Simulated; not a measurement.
Computed results, one entry a study.

```json
{"subject": "Au(111) / 4.5 Å vacuum / Re(0001) under bias", "lattice_ang": [[2.8838, 0.0, 0.0], [-1.4419, 2.4974, 0.0], [0.0, 0.0, 64.5195]], "atoms": [["Au", 0.0, 0.0, 0.1085], ["Au", 0.3333, 0.6667, 0.145], ["Au", 0.6667, 0.3333, 0.1815], ["Au", 0.0, 0.0, 0.218], ["Au", 0.3333, 0.6667, 0.2545], ["Au", 0.6667, 0.3333, 0.291], ["Au", 0.0, 0.0, 0.3275], ["Au", 0.3333, 0.6667, 0.364], ["Au", 0.6667, 0.3333, 0.4004], ["Au", 0.0, 0.0, 0.4369], ["Au", 0.3333, 0.6667, 0.4734], ["Re", 0.3333, 0.6667, 0.5432], ["Re", 0.6667, 0.3333, 0.5748], ["Re", 0.3333, 0.6667, 0.6065], ["Re", 0.6667, 0.3333, 0.6382], ["Re", 0.3333, 0.6667, 0.6698], ["Re", 0.6667, 0.3333, 0.7015], ["Re", 0.3333, 0.6667, 0.7332], ["Re", 0.6667, 0.3333, 0.7648], ["Re", 0.3333, 0.6667, 0.7965], ["Re", 0.6667, 0.3333, 0.8282], ["Re", 0.3333, 0.6667, 0.8598], ["Re", 0.6667, 0.3333, 0.8915]], "method": "plane-wave DFT, LDA, PAW files; density and current solved under bias between two reservoirs (Landauer), atoms on ideal sites; PAW set soft_1 (and 2 further levels or steps)", "program": "unnamed code", "settings_of_one_run": "cutoff 420 eV, 8×8×1 k-mesh, Fermi-Dirac occupations, smearing width 0.1 eV, left face Au(111), right face Re(0001), gap 4.5 A, plane to plane, PAW set soft 1", "cost": "2 runs, 39 min in all on 4 threads of Arm Neoverse V1, shared host (the runs of this entry)", "notes": "The program’s warnings: xc potential rough in thin density. On every other k-point the current differs by up to 8.4 % (at -0.8 V), a sign, though no proof, that the mesh serves. Spin-orbit coupling is left out, which matters for Au and Re.", "results": {"conductance_at_0_v": "8.8e13 S/m²", "current_density_at_minus_1p6_v": "-1.92e14 A/m²", "current_density_at_minus_0p8_v": "-9.10e13 A/m²", "current_density_at_0p8_v": "8.69e13 A/m²", "current_density_at_1p6_v": "2.06e14 A/m²", "voltage_drop_at_1p6_v": "1.47 V"}}
```

[Logs are printed without paths, hosts, clocks, repeated set-up lines and the standing remarks that a program may print on its own settings, such as how far it seeks lower states.]

[Hosts, paths, dates, database ids (printed as entryN), source tags and the programs' standing remarks are cut or masked in the printed files.]
